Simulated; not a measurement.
Entries from a set of simulations; values are calculated unless marked as measured.

## linear In chain under tension and compression

The cell holds 1 atom: 1 In. Its edges and angles: a = 7.500 Å, b = 7.500 Å, c = 2.683 Å, α = 90.0°, β = 90.0°, γ = 90.0°. Vacuum lies along a and b. The structure's axis is c.

```
In
1.0
     7.50000    0.00000    0.00000
     0.00000    7.50000    0.00000
     0.00000    0.00000    2.68347
In
1
Direct
  0.50000 0.50000 0.00000
```

```
method                           : DFT LDA, plane waves, PAW; relaxation of a chain's period (and 1 further level or step)
program                          : unnamed code
settings of one run              : cutoff 420 eV, 1×1×31 k-mesh, Fermi-Dirac occupations, smearing width 0.05 eV, collinear spin, starting moments 0.5 μB
cost                             : 11 runs, 2.6 min in all on 4 threads of Arm Neoverse V1, shared host (the runs of this entry)
notes                            : Values taken over the cell’s volume include its vacuum. The program’s warnings: seeded moment not kept. No search over magnetic orders was made; another may lie lower. For the perfect chain only parallel moments were started; its antiparallel and spiral orders were not tested. The lead’s cell of one atom keeps the chain straight and evenly spaced; a zigzag or dimerised form may lie lower.
relaxed cell length              : 2.683 Å
conductance at period × 0.88     : 2.00 G₀
conductance at period × 1.0      : 3.00 G₀
conductance at period × 1.13     : 2.88 G₀
conductance at period × 1.3      : 2.01 G₀
absolute moment at period × 0.88 : 0 μB
absolute moment at period × 1.0  : 0 μB
absolute moment at period × 1.3  : 0.453 μB
```

In these runs no moment survives at the shortest period, and one is present from a factor of 1.13 on: longer bonds narrow the bands, which favours exchange splitting. Transport is coherent and elastic here: the atoms are frozen, so scattering by vibrations plays no part.

[Logs are printed without paths, hosts, clocks, repeated set-up lines and the standing remarks that a program may print on its own settings, such as how far it seeks lower states.]

[Hosts, paths, dates, database ids (printed as entryN), source tags and the programs' standing remarks are cut or masked in the printed files.]
